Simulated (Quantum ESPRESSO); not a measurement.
# MgSc (Pm-3m): the Mg K absorption edge, part 2 of 3

Aim: the near-edge shape at the Mg K edge of MgSc (Pm-3m), and what the core hole does to it.

Quantum ESPRESSO 7.5; X-ray absorption near-edge structure, plane-wave PAW PBEsol, one-electron final states by a Lanczos continued fraction.

So far. Step 2 (Ground state of the crystal): The mesh shows no gap, so the system is treated as a metal and the core electron is put at the Fermi level (neutral cell). Step 3 (Spectrum without a core hole, Mg atom 2): Main maxima below 24 eV (height): 1.5 eV (0.52), 6.8 eV (1.40), 7.6 eV (1.40), 9.6 eV (1.46), 11.1 eV (2.04), 13.6 eV (1.56) and 21.4 eV (1.95). A K edge sees empty p states on the absorber.

## (6) The atom with a core hole

Level of this step: all-electron atom with a core hole and its PAW potential, PBEsol, scalar-relativistic (Quantum ESPRESSO).

The frozen core must hold the hole, so the absorber gets a data set of its own.

File Mg.pbesol-nx-kjpaw-1sch.ld1.in:

```
&input
   title='Mg', zed=12., rel=1, iswitch=3, dft='PBESOL',
   config='1s1 2s2 2p6 3s2 3p1 3d-1'
/
&inputp
   file_pseudopw='Mg.pbesol-nx-kjpaw-1sch.UPF', author='',
   lpaw=.true.,
   pseudotype=3,
   lloc=-1,
   rcloc=2.0,
   which_augfun='PSQ',
   rmatch_augfun_nc=.true.,
   nlcc=.true.,
   new_core_ps=.true.,
   rcore=1.6,
   tm=.true.,
   zval=3,
   lgipaw_reconstruction=.true., use_paw_as_gipaw=.true.
/
6
3S  1  0  2.00  0.00  1.80  2.10  0.0
3S  1  0  0.00  4.00  1.80  2.10  0.0
3P  2  1  1.00  0.00  1.80  2.10  0.0
3P  2  1  0.00  3.00  1.80  2.10  0.0
3D  3  2  0.00  0.10  1.80  2.10  0.0
3D  3  2  0.00  1.00  1.80  2.10  0.0
```

The run is started by

```sh
ld1.x < Mg.pbesol-nx-kjpaw-1sch.ld1.in > Mg.pbesol-nx-kjpaw-1sch.ld1.out
```

Output:

```text
     [... banner and references ...]
PAW data will be used for GIPAW calculation
     --------------------------- All-electron run ----------------------------

     Mg
     scalar relativistic calculation

     atomic number is 12.00
     dft =PBESOL   lsd =0 sic =0 latt =0  beta=0.20 tr2=1.0E-14
     Exchange-correlation= PBESOL
                           (   1   4  10   8   0   0   0)
     mesh =1129 r(mesh) = 100.99726 a.u. xmin = -7.00 dx = 0.01250
     1 Ry =  13.60569312 eV, c = 137.03599908

     n l     nl                  e(Ry)          e(Ha)          e(eV)
     1 0     1S 1( 1.00)      -100.9819       -50.4909     -1373.9285
     2 0     2S 1( 2.00)        -7.4808        -3.7404      -101.7819
     2 1     2P 1( 6.00)        -5.1776        -2.5888       -70.4455
[...]
final scf error:  9.6E-15 reached in  24 iterations

     Etot =    -303.151087 Ry,    -151.575543 Ha,   -4124.580657 eV

     Ekin =     303.116025 Ry,     151.558013 Ha,    4124.103622 eV
     Encl =    -743.042912 Ry,    -371.521456 Ha,  -10109.613838 eV
     Eh   =     162.742154 Ry,      81.371077 Ha,    2214.219802 eV
     Exc  =     -25.966354 Ry,     -12.983177 Ha,    -353.290243 eV

     normalization and overlap integrals

     s(1S/1S) =  1.000000  <r> =   0.1276  <r2> =    0.0219  r(max) =   0.0833
     s(1S/2S) = -0.000597
     s(1S/3S) = -0.000152
     s(2S/2S) =  1.000000  <r> =   0.6499  <r2> =    0.5062  r(max) =   0.5169
     s(2S/3S) = -0.000077
     s(2P/2P) =  1.000000  <r> =   0.6052  <r2> =    0.4648  r(max) =   0.4339
     s(2P/3P) = -0.000050
     s(3S/3S) =  1.000000  <r> =   2.6102  <r2> =    7.9463  r(max) =   2.1492
     s(3P/3P) =  1.000000  <r> =   3.3915  <r2> =   13.8304  r(max) =   2.6250

[...]
final scf error:  9.6E-15 reached in  24 iterations

     Etot =    -303.151087 Ry,    -151.575543 Ha,   -4124.580657 eV

     Ekin =     303.116025 Ry,     151.558013 Ha,    4124.103622 eV
     Encl =    -743.042912 Ry,    -371.521456 Ha,  -10109.613838 eV
     Eh   =     162.742154 Ry,      81.371077 Ha,    2214.219802 eV
     Exc  =     -25.966354 Ry,     -12.983177 Ha,    -353.290243 eV

     normalization and overlap integrals

     s(1S/1S) =  1.000000  <r> =   0.1276  <r2> =    0.0219  r(max) =   0.0833
     s(1S/2S) = -0.000597
     s(1S/3S) = -0.000152
     s(2S/2S) =  1.000000  <r> =   0.6499  <r2> =    0.5062  r(max) =   0.5169
     s(2S/3S) = -0.000077
     s(2P/2P) =  1.000000  <r> =   0.6052  <r2> =    0.4648  r(max) =   0.4339
     s(2P/3P) = -0.000050
     s(3S/3S) =  1.000000  <r> =   2.6102  <r2> =    7.9463  r(max) =   2.1492
     s(3P/3P) =  1.000000  <r> =   3.3915  <r2> =   13.8304  r(max) =   2.6250

     ------------------------ End of All-electron run ------------------------

     ---------------------- Testing the pseudopotential ----------------------

     Mg
     scalar relativistic calculation

     atomic number is 12.00   valence charge is  3.00
     dft = SLA  PW   PSX  PSC   lsd =0 sic =0 latt =0  beta=0.20 tr2=1.0E-14
     mesh =1129 r(mesh) = 100.99726 xmin = -7.00 dx = 0.01250

     n l     nl             e AE (Ry)        e PS (Ry)    De AE-PS (Ry)
     1 0     3S   1( 2.00)       -0.54585       -0.54585        0.00000
     2 1     3P   1( 1.00)       -0.20620       -0.20620        0.00000

     eps = 1.7E-16  iter =  3

     Etot =    -303.151087 Ry,    -151.575543 Ha,   -4124.580657 eV
     Etotps =   -28.297174 Ry,     -14.148587 Ha,    -385.002669 eV

     Ekin =       5.454028 Ry,       2.727014 Ha,      74.205837 eV
     Encl =     -10.640817 Ry,      -5.320408 Ha,    -144.775686 eV
     Ehrt =       2.855967 Ry,       1.427984 Ha,      38.857413 eV
     Ecxc =     -25.966353 Ry,     -12.983177 Ha,    -353.290233 eV
     (Ecc =      -1.913541 Ry,      -0.956770 Ha,     -26.035046 eV)

     ---------------------- End of pseudopotential test ----------------------
```

The job ended after 0.64 s (1 MPI rank of Arm Neoverse V2, shared host; peak memory 0.12 GiB).

Removing the core electron and adding it to the valence shell costs the free atom 1313.4 eV.

## (7) Supercell with XCH, Mg atom 2

The holes are 6.2 Å apart. The excited electron is kept in the cell, where it fills the lowest empty states and screens the hole.

File scf.in:

```
&control
   calculation='scf', prefix='x', pseudo_dir='../pp', outdir='tmp', tprnfor=.true.
/
&system
   ibrav=0, nat=8, ntyp=3, nbnd=33
   ecutwfc=50, ecutrho=450
   occupations='smearing', smearing='mv', degauss=0.015
/
&electrons
   conv_thr=8.0e-08, electron_maxstep=120
   mixing_beta=0.5
/
ATOMIC_SPECIES
Sc 1.0 Sc.pbesol-spn-kjpaw.UPF
Mg0 1.0 Mg.pbesol-nx-kjpaw-1sch.UPF
Mg 1.0 Mg.pbesol-nx-kjpaw.UPF
CELL_PARAMETERS angstrom
  3.59645124 3.59645124 3.59645124
  -3.59645124 3.59645124 -3.59645124
  -3.59645124 -3.59645124 3.59645124
ATOMIC_POSITIONS crystal
Sc   0.50000000 0.00000000 0.00000000
Sc   0.50000000 0.50000000 0.50000000
Sc   0.00000000 0.00000000 0.50000000
Sc   0.00000000 0.50000000 0.00000000
Mg0  0.00000000 0.00000000 0.00000000
Mg   0.00000000 0.50000000 0.50000000
Mg   0.50000000 0.00000000 0.50000000
Mg   0.50000000 0.50000000 0.00000000
K_POINTS automatic
5 5 5 0 0 0
```

The run is started by

```sh
OMP_NUM_THREADS=1 mpirun --oversubscribe --bind-to none -np 4 pw.x -nk 4 -in scf.in > scf.out
```

Output:

```text
     [... banner and references ...]
[banner, memory and clock lines left out]
using ibrav=0 with symmetry is DISCOURAGED, use correct ibrav instead

     G-vector sticks info

     bravais-lattice index     =            0
     lattice parameter (alat)  =      11.7716  a.u.
     unit-cell volume          =    1255.6804 (a.u.)^3
     number of atoms/cell      =            8
     number of atomic types    =            3
     number of electrons       =        53.00
     number of Kohn-Sham states=           33
     kinetic-energy cutoff     =      50.0000  Ry
     charge density cutoff     =     450.0000  Ry
     scf convergence threshold =      8.0E-08
     mixing beta               =       0.5000
     number of iterations used =            8  plain     mixing
     Exchange-correlation= SLA  PW   PSX  PSC
                           (   1   4  10   8   0   0   0)

     celldm(1)=  11.771551  celldm(2)=   0.000000  celldm(3)=   0.000000
     celldm(4)=   0.000000  celldm(5)=   0.000000  celldm(6)=   0.000000

     crystal axes: (cart. coord. in units of alat)
               a(1) = (   0.577350   0.577350   0.577350 )
               a(2) = (  -0.577350   0.577350  -0.577350 )
               a(3) = (  -0.577350  -0.577350   0.577350 )

     reciprocal axes: (cart. coord. in units 2 pi/alat)
               b(1) = ( -0.000000  0.866025  0.866025 )
               b(2) = ( -0.866025  0.866025  0.000000 )
               b(3) = ( -0.866025  0.000000  0.866025 )

     PseudoPot. #1 for Sc:     Pseudo is Projector augmented-wave + core cor, Zval = 11.0

     PseudoPot. #2 for Mg:     Pseudo is Projector augmented-wave + core cor, Zval =  3.0

[...]
total energy              =    -747.35507376 Ry
     estimated scf accuracy    <       0.00000013 Ry

     iteration # 12     ecut=    50.00 Ry     beta= 0.50
     Davidson diagonalization with overlap
     ethr =  2.43E-10,  avg # of iterations =  9.6

     End of self-consistent calculation

          k =-0.0000 0.0000 0.0000 (  7635 PWs)   bands (ev):

   -42.9507 -42.9390 -42.9390 -42.9390 -21.6933 -21.6933 -21.6933 -21.6807
   -21.6807 -21.6807 -21.6107 -21.6107 -21.6107 -21.6055 -21.6055 -21.5836
     0.2876   3.4804   4.4975   4.4975   5.6921   5.6921   5.6921   6.2304
     6.2304   6.2304   6.3366   6.3366   6.3366   6.5463   6.5463   8.2164
     8.2175

     [... bands of 9 further k-points ...]

     the Fermi energy is     6.7031 ev

!    total energy              =    -747.35507386 Ry
     total all-electron energy =     -7609.566616 Ry
     estimated scf accuracy    <       0.00000002 Ry
     smearing contrib. (-TS)   =      -0.00136392 Ry
     internal energy E=F+TS    =    -747.35370993 Ry

     The total energy is F=E-TS. E is the sum of the following terms:
     one-electron contribution =    -195.64547166 Ry
     hartree contribution      =     108.04627915 Ry
     xc contribution           =     -84.97663727 Ry
     ewald contribution        =    -234.03896649 Ry
     one-center paw contrib.   =    -340.73891366 Ry

     convergence has been achieved in  12 iterations

     Forces acting on atoms (cartesian axes, Ry/au):

     atom    1 type  1   force =     0.00000000   -0.00000000   -0.00000000
     atom    2 type  1   force =     0.00000000   -0.00000000   -0.00000000
     atom    3 type  1   force =     0.00000000   -0.00000000    0.00000000
[...]
atom    7 type  3   force =    -0.00000000   -0.00000000   -0.00000000
     atom    8 type  3   force =     0.00000000   -0.00000000   -0.00000000

     Total force =     0.000000     Total SCF correction =     0.000000

     XML data file, charge density, pseudopotentials, collected wavefunctions
```

Elapsed: 46 s, on 4 MPI ranks; peak memory 0.32 GiB; 3.1 min of CPU time.

Energy with the hole: -103533.428 eV, cores included.

## (8) Spectrum with XCH, Mg atom 2

The Lanczos recursion gives the spectrum without computing empty bands; each polarisation needs a run of its own on the full k mesh. xe0 is set between filled and empty states, and states below it are cut, here at the Fermi level, which holds the excited electron. The file of filecore holds the core orbital, taken from the hole-free data set.

File xspectra.in:

```
&input_xspectra
   calculation='xanes_dipole', edge='K'
   prefix='x', outdir='tmp', xiabs=2, xe0=6.7031
   xonly_plot=.false., x_save_file='xanes.sav'
   xniter=3000, xcheck_conv=20, xerror=0.005
   xcoordcrys=.false., xepsilon(1)=1, xepsilon(2)=0, xepsilon(3)=0
/
&plot
   xnepoint=413, xemin=-10, xemax=45, terminator=.true., cut_occ_states=.true.
   xgamma=0.4
/
&pseudos
   filecore='../Mg.wfc'
/
&cut_occ
   cut_desmooth=0.1, cut_stepl=0.05, cut_stepu=0.05, cut_ierror=1e-5
/
6 6 6 0 0 0
```

The run is started by

```sh
OMP_NUM_THREADS=1 mpirun --oversubscribe --bind-to none -np 4 xspectra.x -nk 4 -in xspectra.in > xspectra.out
```

Output:

```text
     [... banner and references ...]
Reading input_file

     calculation: xanes_dipole

     xepsilon  [cartesian coordinates]:   1.000000   0.000000   0.000000

     xonly_plot: FALSE
        => complete calculation: Lanczos + spectrum plot

     filecore (core-wavefunction file): ../Mg.wfc

     main plot parameters:
        cut_occ_states: TRUE
        gamma_mode:  constant
        -> using xgamma [eV]:  0.40
        xemin [eV]: -10.00
        xemax [eV]:  45.00
        xnepoint:  413
        xe0 [eV]:   6.703100 (energy zero read in input file)

     WARNING: variable ef_r is obsolete

                      Reading SCF save directory: x.save

     tmp/x.save/

     Exchange-correlation= PBESOL
                           (   1   4  10   8   0   0   0)

     G-vector sticks info

                           Getting the Fermi energy

     From SCF save directory:
        ehomo [eV]:    6.9787 (highest occupied level)
        elumo [eV]:    7.0990 (lowest occupied level)
        ef    [eV]:    6.9787

     -> ef (in eV) will be written in x_save_file

                           Energy zero of the spectrum

     -> ef will NOT be used as energy zero of the spectrum
       (because xe0 read in input file)

     G-vector sticks info

     bravais-lattice index     =            0
     lattice parameter (alat)  =      11.7716  a.u.
     unit-cell volume          =    1255.6804 (a.u.)^3
     number of atoms/cell      =            8
     number of atomic types    =            3
     number of electrons       =        53.00
     number of Kohn-Sham states=           33
     kinetic-energy cutoff     =      50.0000  Ry
     charge density cutoff     =     450.0000  Ry
     Exchange-correlation= PBESOL
                           (   1   4  10   8   0   0   0)

     celldm(1)=  11.771551  celldm(2)=   0.000000  celldm(3)=   0.000000
     celldm(4)=   0.000000  celldm(5)=   0.000000  celldm(6)=   0.000000

     crystal axes: (cart. coord. in units of alat)
               a(1) = (   0.577350   0.577350   0.577350 )
               a(2) = (  -0.577350   0.577350  -0.577350 )
               a(3) = (  -0.577350  -0.577350   0.577350 )

     reciprocal axes: (cart. coord. in units 2 pi/alat)
               b(1) = ( -0.000000  0.866025  0.866025 )
               b(2) = ( -0.866025  0.866025  0.000000 )
               b(3) = ( -0.866025  0.000000  0.866025 )

     PseudoPot. #1 for Sc:     Pseudo is Projector augmented-wave + core cor, Zval = 11.0

     PseudoPot. #2 for Mg:     Pseudo is Projector augmented-wave + core cor, Zval =  3.0

     PseudoPot. #3 for Mg:     Pseudo is Projector augmented-wave + core cor, Zval =  2.0

     atomic species   valence    mass     pseudopotential
     Sc               11.00     1.00000     Sc( 1.00)
     Mg0               3.00     1.00000     Mg( 1.00)
     Mg                2.00     1.00000     Mg( 1.00)

     48 Sym. Ops., with inversion, found

   Cartesian axes

     site n.     atom                  positions (alat units)
         1        Sc     tau(   1) = (   0.2886751   0.2886751   0.2886751  )
         2        Sc     tau(   2) = (  -0.2886751   0.2886751   0.2886751  )
         3        Sc     tau(   3) = (  -0.2886751  -0.2886751   0.2886751  )
         4        Sc     tau(   4) = (  -0.2886751   0.2886751  -0.2886751  )
         5        Mg0    tau(   5) = (   0.0000000   0.0000000   0.0000000  )
         6        Mg     tau(   6) = (  -0.5773503   0.0000000   0.0000000  )
         7        Mg     tau(   7) = (   0.0000000   0.0000000   0.5773503  )
         8        Mg     tau(   8) = (   0.0000000   0.5773503   0.0000000  )

     number of k points=   216  Marzari-Vanderbilt smearing, width (Ry)=  0.0150

     Number of k-points >= 100: set verbosity='high' to print them.

     Dense  grid:   202701 G-vectors     FFT dimensions: (  80,  80,  80)

     Smooth grid:    60263 G-vectors     FFT dimensions: (  54,  54,  54)

     The potential is recalculated from file :
     tmp/x.save/charge-density

     Starting wfcs are   56 atomic wfcs
     Checking if some PAW data can be deallocated...

               Reading core wavefunction file for the absorbing atom

     ../Mg.wfc successfully read

                              Attributing the PAW radii
                     for the absorbing atom [units: Bohr radius]

        PAW proj 1: r_paw(l= 0)= 3.15  (1.5*r_cut)
        PAW proj 2: r_paw(l= 0)= 3.15  (1.5*r_cut)
        PAW proj 3: r_paw(l= 1)= 3.15  (1.5*r_cut)
        PAW proj 4: r_paw(l= 1)= 3.15  (1.5*r_cut)
        PAW proj 5: r_paw(l= 2)= 3.15  (1.5*r_cut)
        PAW proj 6: r_paw(l= 2)= 3.15  (1.5*r_cut)

        NB: The calculation will not necessary use all these r_paw values.
            - For a edge in the electric-dipole approximation,
              only the r_paw(l=1) values are used.
            - For a K edge in the electric-quadrupole approximation,
              only the r_paw(l=2) values are used.

            - For a L2 or L3 edge in the electric-quadrupole approximation,

              all projectors (s, p and d) are used.

                          Starting XANES calculation
                     in the electric dipole approximation

     Method of calculation based on the Lanczos recursion algorithm
        - STEP 1: Construction of a kpoint-dependent Lanczos basis,
          in which the Hamiltonian is tridiagonal (each 'iter'
          corresponds to the calculation of one more Lanczos vector)
        - STEP 2: Calculation of the cross-section as a continued fraction
          averaged over the k-points.

     ... Begin STEP 1 ...

        Radial transition matrix element(s) used in the calculation of the
        initial vector of the Lanczos basis (|tilde{phi}_abs> normalized)
        | For PAW proj. (l=1) #1: radial matrix element =   0.027697549
        | For PAW proj. (l=1) #2: radial matrix element =   0.044963767

NB: the    54 k-point are not all listed below because npool=  4
        |-------------------------------------------------------------
        ! k-point #     1:  (-0.0000,  0.0000,  0.0000),  0.0093,   1
        |-------------------------------------------------------------
 okvan= T
        |   Norm of the initial Lanczos vector: 0.28778902E-01
        |   Estimated error at iter     20:   1.00611046
        |   Estimated error at iter     40:   0.75667946
        |   Estimated error at iter     60:   0.53354353
        |   Estimated error at iter     80:   0.26892967
        |   Estimated error at iter    100:   0.11138701
[...]
!   => CONVERGED at iter    160 with error=  0.00007067
        |-------------------------------------------------------------
        ! k-point #     2:  (-0.1443,  0.0000,  0.1443),  0.0093,   1
        |-------------------------------------------------------------
 okvan= T
        |   Norm of the initial Lanczos vector: 0.28778686E-01
[...]
!   => CONVERGED at iter    540 with error=  0.00314121
        |-------------------------------------------------------------
     [... 51 further k-points ...]
        ! k-point #    54:  (-1.0104,  0.4330,  0.8660),  0.0093,   1
        |-------------------------------------------------------------
 okvan= T
        |   Norm of the initial Lanczos vector: 0.28778670E-01
[...]
|   Estimated error at iter    460:   0.00705644
        |   Estimated error at iter    480:   0.01036869
        |   Estimated error at iter    500:   0.00539509
        !   => CONVERGED at iter    520 with error=  0.00442068

     Results of STEP 1 successfully written in x_save_file
     x_save_file name:
     ->  xanes.sav
     x_save_file version:  2

     ... End STEP 1 ...

     ... Begin STEP 2 ...

     The spectrum is calculated using the following parameters:
        xe0 [eV]:    6.7031
        the occupied states are elimintate from the spectrum
        xemin [eV]: -10.00
        xemax [eV]:  45.00
        xnepoint:  413
        constant broadening parameter [eV]:    0.400
        Core level energy [eV]:  -1303.
         (from electron binding energy of neutral atoms in X-ray data booklet)

     Cross-section successfully written in xanes.dat

     ... End STEP 2 ...

                                END JOB XSpectra
```

Elapsed: 3.5 min, on 4 MPI ranks; peak memory 0.26 GiB; 14 min of CPU time.

The Mg K spectrum, Mg atom 2, excited-electron core hole (neutral cell) (energy from the energy zero of the input (xe0, at the border of filled and empty states); intensity scaled to a mean of 1 over the first 20 eV; the points at xe0, where the cut of filled states can leave a spike, are interpolated):

```csv
E (eV),intensity
-2.0,0.04
-1.5,0.05
-1.0,0.07
-0.5,0.12
0.0,0.23
0.5,0.34
1.0,0.49
1.5,0.52
2.0,0.36
2.5,0.33
3.0,0.57
3.5,0.66
4.0,0.69
4.5,0.98
5.0,1.34
5.5,1.60
6.0,1.92
6.5,1.53
7.0,1.31
7.5,1.37
8.0,1.23
8.5,1.31
9.0,1.24
9.5,1.26
10.0,1.45
10.5,1.38
11.0,1.41
11.5,1.28
12.0,1.23
12.5,1.12
13.0,0.97
13.5,0.85
14.0,0.83
14.5,0.82
15.0,0.80
15.5,0.65
16.0,0.65
16.5,0.80
17.0,0.85
17.5,0.76
18.0,0.84
18.5,0.96
19.0,1.18
19.5,1.36
20.0,1.46
20.5,1.59
21.0,1.14
21.5,1.11
22.0,1.15
22.5,1.31
23.0,1.35
23.5,1.29
24.0,1.33
24.5,1.23
25.0,1.16
25.5,1.17
26.0,1.15
26.5,1.30
27.0,1.54
27.5,1.55
28.0,1.48
28.5,1.11
29.0,0.89
29.5,0.82
30.0,0.90
30.5,1.07
31.0,1.24
31.5,1.29
32.0,1.05
```

Main maxima below 24 eV (height): 1.3 eV (0.55), 6.0 eV (1.93), 7.6 eV (1.37), 10.2 eV (1.50), 11.1 eV (1.41), 20.4 eV (1.63) and 22.8 eV (1.39). 

The total-energy difference is 1309.91 eV. One term is added: -12.99 eV, since the hole is spin-paired here and a spin-polarised one costs that much less in the free atom (computed apart). The photon energy is then 1296.92 eV. The tabulated edge of the element is 1303 eV. The functional leaves an error in such absolute values: in the free atom PBEsol prices this hole 3.2 eV below PBE (computed apart), and PBE is itself good to a few eV.

(Part 2 of 3 ends here.)

[Banner, clock and machine lines of the logs are left out without a mark of their own.]

[Logs are printed without paths, hosts, clocks, repeated set-up lines and the standing remarks that a program may print on its own settings, such as how far it seeks lower states.]

[Hosts, paths, dates, database ids (printed as entryN), source tags and the programs' standing remarks are cut or masked in the printed files.]

[Lists of maxima count a maximum above −3 eV only where it reaches 4 % of the highest in the window and stands out from its surroundings by 2 % of it (1.5 % where it reaches 55 %); shoulders and weaker maxima are passed over, and of the rest the first, up to two pre-edge ones and the few strongest are named.]
